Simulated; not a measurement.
## 2 ML Cr on Ir(111), hcp site, 3 substrate layers: parallel and opposed starts

A self-consistent run ends on one state, which hangs on the start. Several orders of 2 ML Cr on Ir(111), hcp site, 3 substrate layers are therefore started and their energies compared.

Method: PBE; plane-wave spin-polarised DFT, collinear, default PAW files, relaxation of atoms.

**1. Set-up**

The cell holds 5 atoms: 3 Ir and 2 Cr. Cell: a = 2.709 Å, b = 2.709 Å, c = 22.571 Å, α = 90.0°, β = 90.0°, γ = 120.0°. pseudomorphic film on the measured substrate lattice, hard-sphere layer spacings, unrelaxed, 14 A of vacuum. Vacuum lies along c.

This is not the lowest state: the start «antiferro q=(0,1/2,0) +−−+» had converged 6.6 meV an atom lower before its run was cut in a later stage, so the results are those of an excited state.

**2. A first, coarse relaxation**

The atoms that the input leaves free are moved downhill until their forces fall under the threshold; the cell stays fixed.

File input.yaml:

```yaml
crystal:
  lattice:
    - [2.709068, 0.0, 0.0]
    - [-1.354534, 2.346121, 0.0]
    - [0.0, 0.0, 22.570529]
  atoms:
    - { symbol: Ir, position: [0.0, 0.0, 0.310139] }
    - { symbol: Ir, position: [0.666667, 0.333333, 0.40814] }
    - { symbol: Ir, position: [0.333333, 0.666667, 0.506142] }
    - { symbol: Cr, position: [0.666667, 0.333333, 0.60007], spin: 2.5 }
    - { symbol: Cr, position: [0.333333, 0.666667, 0.689861], spin: 2.5 }
magnetization:
  spin_polarized: true
kpoints:
  mp_grid: { grid: [10, 10, 1] }
hamiltonian:
  xc: pbe
scf:
  occupations: { method: fermi_dirac, width: 0.1 }
  lower_state_search: "off"
relax:
  adjacent_minimum: "off"
  f_tol: 0.05
  max_steps: 40
```

On the command line:

```
> dft run input.yaml --threads 4 --pin off --max-ram 8192MiB --backend cpu --events-out ev --progress --plain --runs-dir out
```

Numbers of over 12 decimals in the logs are rounded to 6 here.

The log of the run:

```text
Warning: the atoms were moved onto the symmetric positions of the space group found under crystal.symmetry.tolerance 1.0e-5 (fractional; no operation is sought that the atoms, as they stand in a round, miss by more than twice it, and no atom is moved by as much as it), and the run uses the moved positions. Before a round's move an operation carried an atom to 2.71e-6 Å from where it should land, the largest such dist [...]
Engine: dft, aarch64-unknown-linux-gnu
Pseudopotentials: kind: paw
Pseudopotential: Ir, paw, valence charge 17, recommended cutoff 420 eV (normal), Ir.paw
Pseudopotential: Cr, paw, valence charge 14, recommended cutoff 420 eV (normal), Cr.paw
Functional definition: PBE
  parameter kappa = 0.804
  parameter beta = 0.066725
  exchange = pbe_x(kappa = kappa, mu = beta*pi^2/3)
  correlation = pbe_c(beta = beta)
Crystal: 5 atoms, lattice volume = 143.454 Å³
Basis set: ecut = 420 eV, 2817 PW (Γ), exchange–correlation on 40×40×320 points (8 copies of the dense FFT grid, shifted against one another)
Bands: 51, of which v1, the nominal top of the filled ones, is band 40 counted from 1 (39 counted from 0)
Symmetry: 6 space group operations
Space group: P3m1 (ITA 156), of the structure as read, at distance tolerance 5.2e-5 Å
Magnetic group: BNS 156.49 (UNI 1279), of the structure as read, at distance tolerance 5.2e-5 Å
k-points: 14 of 100 (time reversal used)
Non-local potential: Ir, projectors of the file, l = 0: 3, l = 1: 2, l = 2: 2, l = 3: 1
Non-local potential: Cr, projectors of the file, l = 0: 3, l = 1: 2, l = 2: 3, l = 3: 1
PAW form: soft (Blöchl's): semilocal exchange-correlation on the pseudo side does not see the compensation charge
PAW one-centre angular grid: Ir, 590 points (default); XC on 64 Gauss nodes
PAW one-centre angular grid: Cr, 590 points (default); XC on 64 Gauss nodes
Initial density: superposition of atomic densities (neutral atoms: chi_scale 0, normalization atom)
Starting moments: Σ|m| = 5 μB on 2 of 5 sites
Initial wavefunctions: pseudopotential atomic-orbital guess
Functional: x = pbe(κ = 0.804, μ = 0.219515), c = pbe(β = 0.066725)
SCF iter   1: F=—  HF=-42562.809843 eV  |F-HF|=—  |Δ(HF+E_count)|=         —  Δρ=1.18e-1 (↑1.18e-1 ↓3.05e-2)  dr2=1.40e2  dr2_m=3.70e0  M=3.014 μB ∫|m|=3.206 μB  β_m=0.30  ethr=3.10e-3  ⟨swp⟩=8.6  Hψ=6210  notcnv=0  defer=1
preconditioner: auto → LDOS  [metal: Δε(μ)=0.031 eV  Ē_g=6.461 eV  σ=0.100 eV  W_gap=0.08  n_scr=16 (ndim 8)  ℏωp=19.4 eV  f_vac=0.463  D(μ)=6.49/eV (n_scr^D=62)]
spin=Collinear: LDOS preconditioning applied to the charge; magnetization (m = ρ↑ − ρ↓) channel mixes plain (no charge-response kernel on spin).
SCF iter   2: F=—  HF=-42559.594146 eV  |F-HF|=—  |Δ(HF+E_count)|=    3.22e0  Δρ=6.04e-2 (↑6.04e-2 ↓2.21e-2)  dr2=6.36e1  dr2_m=1.16e0  M=3.318 μB ∫|m|=3.521 μB  β_m=0.30  ethr=3.10e-3  ⟨swp⟩=2.7  Hψ=3116  notcnv=0  defer=20
SCF iter   3: F=—  HF=-42558.811623 eV  |F-HF|=—  |Δ(HF+E_count)|=   7.83e-1  Δρ=1.97e-2 (↑1.74e-2 ↓1.97e-2)  dr2=3.93e0  dr2_m=3.48e-1  M=3.427 μB ∫|m|=3.730 μB  β_m=0.30  ethr=3.10e-3  ⟨swp⟩=3.2  Hψ=2728  notcnv=0  defer=20
SCF iter   4: F=—  HF=-42558.798711 eV  |F-HF|=—  |Δ(HF+E_count)|=   1.29e-2  Δρ=2.17e-2 (↑2.17e-2 ↓1.17e-2)  dr2=1.13e0  dr2_m=3.47e-1  M=3.178 μB ∫|m|=3.477 μB  β_m=0.30  ethr=3.10e-3  ⟨swp⟩=2.5  Hψ=2182  notcnv=0  defer=10
SCF iter   5: F=—  HF=-42558.833448 eV  |F-HF|=—  |Δ(HF+E_count)|=   3.47e-2  Δρ=1.42e-2 (↑1.17e-2 ↓1.42e-2)  dr2=6.35e-1  dr2_m=2.04e-1  M=3.101 μB ∫|m|=3.405 μB  β_m=0.30  ethr=1.43e-3  ⟨swp⟩=2.1  Hψ=1861  notcnv=0  defer=10
SCF iter   6: F=—  HF=-42558.857804 eV  |F-HF|=—  |Δ(HF+E_count)|=   2.44e-2  Δρ=1.09e-2 (↑1.09e-2 ↓1.08e-2)  dr2=1.79e-2  dr2_m=1.54e-1  M=3.029 μB ∫|m|=3.319 μB  β_m=0.30  ethr=8.04e-4  ⟨swp⟩=1.8  Hψ=1725  notcnv=0  defer=10
[...]
SCF iter  15: F=—  HF=-42558.959749 eV  |F-HF|=—  |Δ(HF+E_count)|=   6.17e-3  Δρ=2.59e-3 (↑2.59e-3 ↓2.57e-3)  dr2=1.33e-3  dr2_m=8.74e-3  M=2.604 μB ∫|m|=2.728 μB  β_m=0.60  ethr=7.09e-7  ⟨swp⟩=3.0  Hψ=2857  notcnv=0  defer=10
SCF iter  16: F=—  HF=-42558.969381 eV  |F-HF|=—  |Δ(HF+E_count)|=   9.63e-3  Δρ=1.78e-3 (↑1.33e-3 ↓1.78e-3)  dr2=2.82e-3  dr2_m=3.10e-3  M=2.538 μB ∫|m|=2.650 μB  β_m=0.98  ethr=7.09e-7  ⟨swp⟩=3.1  Hψ=3091  notcnv=0  defer=10
SCF iter  17: F=—  HF=-42558.974675 eV  |F-HF|=—  |Δ(HF+E_count)|=   5.29e-3  Δρ=1.30e-3 (↑1.30e-3 ↓1.24e-3)  dr2=6.35e-3  dr2_m=1.51e-3  M=2.515 μB ∫|m|=2.670 μB  β_m=0.98  ethr=7.09e-7  ⟨swp⟩=3.0  Hψ=3168  notcnv=0  defer=10
SCF iter  18: F=—  HF=-42558.975200 eV  |F-HF|=—  |Δ(HF+E_count)|=   5.24e-4  Δρ=6.26e-4 (↑6.26e-4 ↓3.54e-4)  dr2=2.10e-3  dr2_m=2.00e-4  M=2.526 μB ∫|m|=2.893 μB  β_m=0.78  ethr=7.09e-7  ⟨swp⟩=3.2  Hψ=3309  notcnv=0  defer=10
SCF iter  19: F=—  HF=-42558.975149 eV  |F-HF|=—  |Δ(HF+E_count)|=   5.08e-5  Δρ=3.77e-4 (↑2.36e-4 ↓3.77e-4)  dr2=7.27e-4  dr2_m=4.44e-5  M=2.541 μB ∫|m|=2.853 μB  β_m=0.63  ethr=7.09e-7  ⟨swp⟩=2.7  Hψ=2672  notcnv=0  defer=10
SCF iter  20: F=—  HF=-42558.975115 eV  |F-HF|=—  |Δ(HF+E_count)|=   3.43e-5  Δρ=1.44e-4 (↑1.20e-4 ↓1.44e-4)  dr2=9.92e-5  dr2_m=1.39e-5  M=2.549 μB ∫|m|=2.822 μB  β_m=0.81  ethr=7.09e-7  ⟨swp⟩=2.5  Hψ=2177  notcnv=0  defer=10
SCF iter  21: F=-42558.975122 eV  HF=-42558.975127 eV  |F-HF|=4.99e-6  |Δ(HF+E_count)|=   1.26e-5  Δρ=5.47e-5 (↑5.47e-5 ↓4.65e-5)  dr2=9.09e-6  dr2_m=2.45e-6  M=2.557 μB ∫|m|=2.842 μB  ethr=7.91e-8  ⟨swp⟩=4.8  Hψ=4402  notcnv=0
SCF 1 converged in 21 iterations: F = -42558.975122 eV  dr2 = 9.09e-6
[...]
relax step   1: F+E_penalty+E_count = -42558.97512212 eV  Δ(F+E_penalty+E_count) = +0.000e0 eV  max|allowed force component| = 1.092e0 eV/Å  Δτ_max = 0.0000 Å  (21 SCF iters, dr2 threshold 6.25e-5 eV, accepted)
[...]
relax step   2: F+E_penalty+E_count = -42559.03106128 eV  Δ(F+E_penalty+E_count) = -5.594e-2 eV  max|allowed force component| = 3.647e-1 eV/Å  Δτ_max = 0.0933 Å  (10 SCF iters, dr2 threshold 7.45e-5 eV, accepted)
[...]
relax step   4: F+E_penalty+E_count = -42559.04742230 eV  Δ(F+E_penalty+E_count) = -3.715e-3 eV  max|allowed force component| = 5.275e-2 eV/Å  Δτ_max = 0.0184 Å  (10 SCF iters, dr2 threshold 6.93e-6 eV, accepted)
[...]
relax step   5: F+E_penalty+E_count = -42559.04790300 eV  Δ(F+E_penalty+E_count) = -4.807e-4 eV  max|allowed force component| = 1.273e-2 eV/Å  Δτ_max = 0.0119 Å  (14 SCF iters, accepted)
SCF converged after 14 iterations
Magnetization: 2.3577 μB (40.6789 up, 38.3211 down)
Absolute magnetization: 2.5204 μB (∫|ρ↑−ρ↓|, with the PAW one-centre terms)
Spin contamination: 0.2729 ħ² per cell (⟨S²⟩ above its minimum at these occupations)
Per-site moments (μB) at R_I (Å): [(-0.013670, 1.112677), (0.020745, 1.112677), (0.053558, 1.067492), (0.035281, 1.012265), (1.861366, 1.012265)]
Free energy (F): -42559.047903 eV
Harris-Foulkes:  -42559.047903 eV  (|F-HF|=8.25e-9)
Internal energy: -42558.846842 eV  (E = F + TS)
E sigma→0 (E₀):  -42558.947372 eV
Entropy (-TS):   -0.201061 eV (-40.212 meV/atom)
Fermi energy:    8.215747 eV
--- Per-component energies (eV) ---
  E_band       = -1724.127891
  E_kinetic    = 2550.500065
  E_local      = -103399.081610  (includes V_loc(G=0)·N_el)
  E_nonlocal   = 379.099640
  E_hartree    = 50587.727646
  E_xc         = -1080.242174
  E_vxc        = -1252.477310  (∫ρ·V_xc dr)
  E_paw        = -30062.141979  (= ΣΔE_a)
  E_vpaw       = -1177.612543  (= ΣTr[D̂ρ^β])
  E_aug_tail   = 0.000979  (compensation charges beyond the density's cutoff)
  E_ewald      = 38465.290591
  E_smearing   = -0.201061  (= −TS)
  E_closure    = 0.000000  (closes the sum)
  Σ components = -42559.047903   (vs F -42559.047903, Δ=0.00e0)
--- Forces (eV/Å), atoms counted from 1 ---
  atom   1  Ir     0.00000000     0.00000000     0.00225708
  atom   2  Ir     0.00000000     0.00000000    -0.00093819
  atom   3  Ir    -0.00000000    -0.00000000    -0.01189208
  atom   4  Cr    -0.00000000    -0.00000000     0.01271675
  atom   5  Cr     0.00000000     0.00000000    -0.00220018
  max |Σ_I F_I| component: 5.66e-5 eV/Å
--- Relaxed structure (5 steps of the walk, 5 accepted, 0 SCFs on fresh bases) ---
  F+E_penalty+E_count = -42559.04790300 eV   max|allowed force component| = 1.273e-2 eV/Å
  atoms:
    - { symbol: Ir, position: [1.0907847337894335e-18, 0, 0.310847] }
    - { symbol: Ir, position: [0.666667, 0.333333, 0.408214] }
    - { symbol: Ir, position: [0.333333, 0.666667, 0.509607] }
    - { symbol: Cr, position: [0.666667, 0.333333, 0.600953] }
    - { symbol: Cr, position: [0.333333, 0.666667, 0.684732] }
```

It took 27 s on 4 threads of Arm Neoverse V2, shared host; peak memory 0.53 GiB; 1.7 min of CPU time.

Step by step:

| step | energy less that of the first step (eV) | largest force component (eV/Å) |
| --- | --- | --- |
| 1 | 0.0000 | 1.0921 |
| 2 | -0.0559 | 0.3647 |
| 3 | -0.0686 | 0.2492 |
| 4 | -0.0723 | 0.0527 |
| 5 | -0.0728 | 0.0127 |

Forces are held to the 6 operations that the run works with; a distortion that breaks them can't arise in this run.

The atoms that moved most (Å):

| atom | dx | dy | dz | length |
| --- | --- | --- | --- | --- |
| Cr5 | 0.000 | 0.000 | -0.116 | 0.116 |
| Ir3 | 0.000 | 0.000 | 0.078 | 0.078 |
| Cr4 | 0.000 | 0.000 | 0.020 | 0.020 |
| Ir1 | 0.000 | 0.000 | 0.016 | 0.016 |

The relaxation ends 15 meV an atom lower, with a largest force component of 0.013 eV/Å.

**3. Relaxing the structure**

Starting from the last geometry, the atoms are relaxed further.

File input.yaml:

```yaml
crystal:
  lattice:
    - [2.70906759, 0.0, 0.0]
    - [-1.3545338, 2.34612135, 0.0]
    - [0.0, 0.0, 22.570529]
  atoms:
    - { symbol: Ir, position: [0.0, 0.0, 0.31084655] }
    - { symbol: Ir, position: [0.66666667, 0.33333333, 0.40821415] }
    - { symbol: Ir, position: [0.33333333, 0.66666667, 0.50960716] }
    - { symbol: Cr, position: [0.66666667, 0.33333333, 0.60095256], spin: 2.5 }
    - { symbol: Cr, position: [0.33333333, 0.66666667, 0.68473158], spin: 2.5 }
magnetization:
  spin_polarized: true
kpoints:
  mp_grid: { grid: [16, 16, 1] }
hamiltonian:
  xc: pbe
scf:
  occupations: { method: fermi_dirac, width: 0.1 }
  lower_state_search: "off"
relax:
  adjacent_minimum: "off"
  f_tol: 0.01
  max_steps: 60
```

The log of the run:

```text
[...]
Crystal: 5 atoms, lattice volume = 143.454 Å³
Basis set: ecut = 420 eV, 2817 PW (Γ), exchange–correlation on 40×40×320 points (8 copies of the dense FFT grid, shifted against one another)
Bands: 51, of which v1, the nominal top of the filled ones, is band 40 counted from 1 (39 counted from 0)
Symmetry: 6 space group operations
[...]
k-points: 30 of 256 (time reversal used)
[...]
Starting moments: Σ|m| = 5 μB on 2 of 5 sites
[...]
SCF iter   1: F=—  HF=-42562.490257 eV  |F-HF|=—  |Δ(HF+E_count)|=         —  Δρ=1.09e-1 (↑1.09e-1 ↓2.94e-2)  dr2=9.50e1  dr2_m=3.41e0  M=3.125 μB ∫|m|=3.293 μB  β_m=0.30  ethr=3.10e-3  ⟨swp⟩=8.9  Hψ=13744  notcnv=0  defer=2
[...]
SCF iter  21: F=-42559.021074 eV  HF=-42559.021074 eV  |F-HF|=2.84e-8  |Δ(HF+E_count)|=   1.48e-6  Δρ=9.43e-6 (↑9.43e-6 ↓8.59e-6)  dr2=2.04e-7  dr2_m=7.56e-8  M=2.298 μB ∫|m|=2.444 μB  ethr=1.22e-9  ⟨swp⟩=2.1  Hψ=9884  notcnv=0
SCF 1 converged in 21 iterations: F = -42559.021074 eV  dr2 = 2.04e-7
[...]
relax step   1: F+E_penalty+E_count = -42559.02107415 eV  Δ(F+E_penalty+E_count) = +0.000e0 eV  max|allowed force component| = 3.950e-2 eV/Å  Δτ_max = 0.0000 Å  (21 SCF iters, dr2 threshold 2.50e-6 eV, accepted)
[...]
relax step   2: F+E_penalty+E_count = -42559.02109798 eV  Δ(F+E_penalty+E_count) = -2.382e-5 eV  max|allowed force component| = 3.518e-2 eV/Å  Δτ_max = 0.0042 Å  (7 SCF iters, accepted)
[...]
relax step   3: F+E_penalty+E_count = -42559.02115033 eV  Δ(F+E_penalty+E_count) = -5.235e-5 eV  max|allowed force component| = 8.959e-3 eV/Å  Δτ_max = 0.0019 Å  (7 SCF iters, accepted)
SCF converged after 7 iterations
Magnetization: 2.2916 μB (40.6458 up, 38.3542 down)
Absolute magnetization: 2.4926 μB (∫|ρ↑−ρ↓|, with the PAW one-centre terms)
[...]
Per-site moments (μB) at R_I (Å): [(-0.019683, 1.113552), (0.014683, 1.113552), (0.051812, 1.067877), (0.014113, 1.011670), (1.845453, 1.011670)]
Free energy (F): -42559.021150 eV
[...]
Internal energy: -42558.807052 eV  (E = F + TS)
E sigma→0 (E₀):  -42558.914101 eV
Entropy (-TS):   -0.214098 eV (-42.820 meV/atom)
Fermi energy:    8.218919 eV
[...]
--- Forces (eV/Å), atoms counted from 1 ---
  atom   1  Ir    -0.00000000    -0.00000000     0.00160907
  atom   2  Ir     0.00000000    -0.00000000    -0.00173360
  atom   3  Ir    -0.00000000     0.00000000     0.00018527
  atom   4  Cr     0.00000000     0.00000000     0.00892438
  atom   5  Cr    -0.00000000    -0.00000000    -0.00895265
  max |Σ_I F_I| component: 3.25e-5 eV/Å
--- Relaxed structure (3 steps of the walk, 3 accepted, 0 SCFs on fresh bases) ---
  F+E_penalty+E_count = -42559.02115033 eV   max|allowed force component| = 8.959e-3 eV/Å
  atoms:
    - { symbol: Ir, position: [0, 0, 0.310834] }
    - { symbol: Ir, position: [0.666667, 0.333333, 0.408317] }
    - { symbol: Ir, position: [0.333333, 0.666667, 0.509570] }
    - { symbol: Cr, position: [0.666667, 0.333333, 0.600967] }
    - { symbol: Cr, position: [0.333333, 0.666667, 0.684663] }
```

Elapsed: 32 s, on 4 threads; peak memory 0.65 GiB; 2.1 min of CPU time.

No atom moved by 0.005 Å in the relaxation.

**4. Order 1, typed as ferro ++**

The first start has every moment pointing the same way.

File input.yaml:

```yaml
crystal:
  lattice:
    - [2.70906759, 0.0, 0.0]
    - [-1.3545338, 2.34612135, 0.0]
    - [0.0, 0.0, 22.570529]
  atoms:
    - { symbol: Ir, position: [0.0, 0.0, 0.31083417] }
    - { symbol: Ir, position: [0.66666667, 0.33333333, 0.40831713] }
    - { symbol: Ir, position: [0.33333333, 0.66666667, 0.50957] }
    - { symbol: Cr, position: [0.66666667, 0.33333333, 0.60096731], spin: 2.5 }
    - { symbol: Cr, position: [0.33333333, 0.66666667, 0.68466338], spin: 2.5 }
magnetization:
  spin_polarized: true
kpoints:
  mp_grid: { grid: [16, 16, 1] }
hamiltonian:
  xc: pbe
scf:
  occupations: { method: fermi_dirac, width: 0.1 }
checkpoint:
  write: ground.run
  compress: false
  write_wavefunctions: false
  write_every: 100000
```

The log of the run:

```text
[...]
Crystal: 5 atoms, lattice volume = 143.454 Å³
Basis set: ecut = 420 eV, 2817 PW (Γ)
Bands: 51, of which v1, the nominal top of the filled ones, is band 40 counted from 1 (39 counted from 0)
Symmetry: 6 space group operations
[...]
k-points: 30 of 256 (time reversal used)
[...]
Starting moments: Σ|m| = 5 μB on 2 of 5 sites
[...]
SCF iter   1: F=—  HF=-42563.703168 eV  |F-HF|=—  |Δ(HF+E_count)|=         —  Δρ=8.74e-2 (↑8.74e-2 ↓3.09e-2)  dr2=1.95e1  dr2_m=2.83e0  M=2.384 μB ∫|m|=2.444 μB  β_m=0.30  ethr=3.10e-3  ⟨swp⟩=8.9  Hψ=13601  notcnv=0  defer=2
[...]
SCF iter  15: F=-42559.021143 eV  HF=-42559.021143 eV  |F-HF|=9.09e-9  |Δ(HF+E_count)|=   1.66e-9  Δρ=1.33e-6 (↑1.04e-6 ↓1.33e-6)  dr2=1.27e-8  dr2_m=1.14e-9  M=2.291 μB ∫|m|=2.439 μB  ethr=3.23e-11  ⟨swp⟩=1.5  Hψ=10211  notcnv=0
SCF 1 converged in 15 iterations: F = -42559.021143 eV  dr2 = 1.27e-8
[...]
Starting moments: Σ|m| = 19 μB on 5 of 5 sites
SCF iter   1: F=—  HF=-42555.122193 eV  |F-HF|=—  |Δ(HF+E_count)|=         —  Δρ=1.92e-1 (↑1.92e-1 ↓1.17e-1)  dr2=7.43e1  dr2_m=2.93e1  M=7.115 μB ∫|m|=7.133 μB  β_m=0.30  ethr=3.10e-3  ⟨swp⟩=7.4  Hψ=14643  notcnv=0
[...]
SCF iter  25: F=-42559.021143 eV  HF=-42559.021143 eV  |F-HF|=1.88e-8  |Δ(HF+E_count)|=   9.60e-9  Δρ=2.95e-6 (↑2.95e-6 ↓1.26e-6)  dr2=2.35e-8  dr2_m=3.21e-9  M=2.291 μB ∫|m|=2.439 μB  ethr=5.39e-11  ⟨swp⟩=1.1  Hψ=8819  notcnv=0
SCF 2 converged in 25 iterations: F = -42559.021143 eV  dr2 = 2.35e-8
SCF converged after 15 iterations
Magnetization: 2.2915 μB (40.6457 up, 38.3543 down)
Absolute magnetization: 2.4925 μB (∫|ρ↑−ρ↓|, with the PAW one-centre terms)
[...]
Per-site moments (μB) at R_I (Å): [(-0.019737, 1.113552), (0.014662, 1.113552), (0.051805, 1.067877), (0.014288, 1.011670), (1.845292, 1.011670)]
Free energy (F): -42559.021143 eV
[...]
Internal energy: -42558.807044 eV  (E = F + TS)
E sigma→0 (E₀):  -42558.914094 eV
Entropy (-TS):   -0.214099 eV (-42.820 meV/atom)
Fermi energy:    8.218867 eV
[...]
```

Run time: 36 s. Hardware: 4 threads; peak memory 0.66 GiB; 2.3 min of CPU time.

The column dr2 measures how far the density is from self-consistency, as an energy; F and HF (Harris–Foulkes) agree once it is small.

Site moment by atom:

| atom | site moment (μB) |
| --- | --- |
| Ir1 | -0.02 |
| Ir2 | 0.01 |
| Ir3 | 0.05 |
| Cr4 | 0.01 |
| Cr5 | 1.85 |

The run ends ferromagnetic, with moments up to 1.85 μB; some typed moments fell under 0.15 μB.

(Continued in part 2 of 2.)

[Logs and program files are shortened in this print: banners, set-up blocks, solver, clock and traceback lines can be left out without a mark of their own.]

[Logs are printed without paths, hosts, clocks, repeated set-up lines and the standing remarks that a program may print on its own settings, such as how far it seeks lower states.]

[Hosts, paths, dates, database ids (printed as entryN), source tags and the programs' standing remarks are cut or masked in the printed files.]

[Where a cell is said to come from a database of computed structures, the database is the Materials Project.]
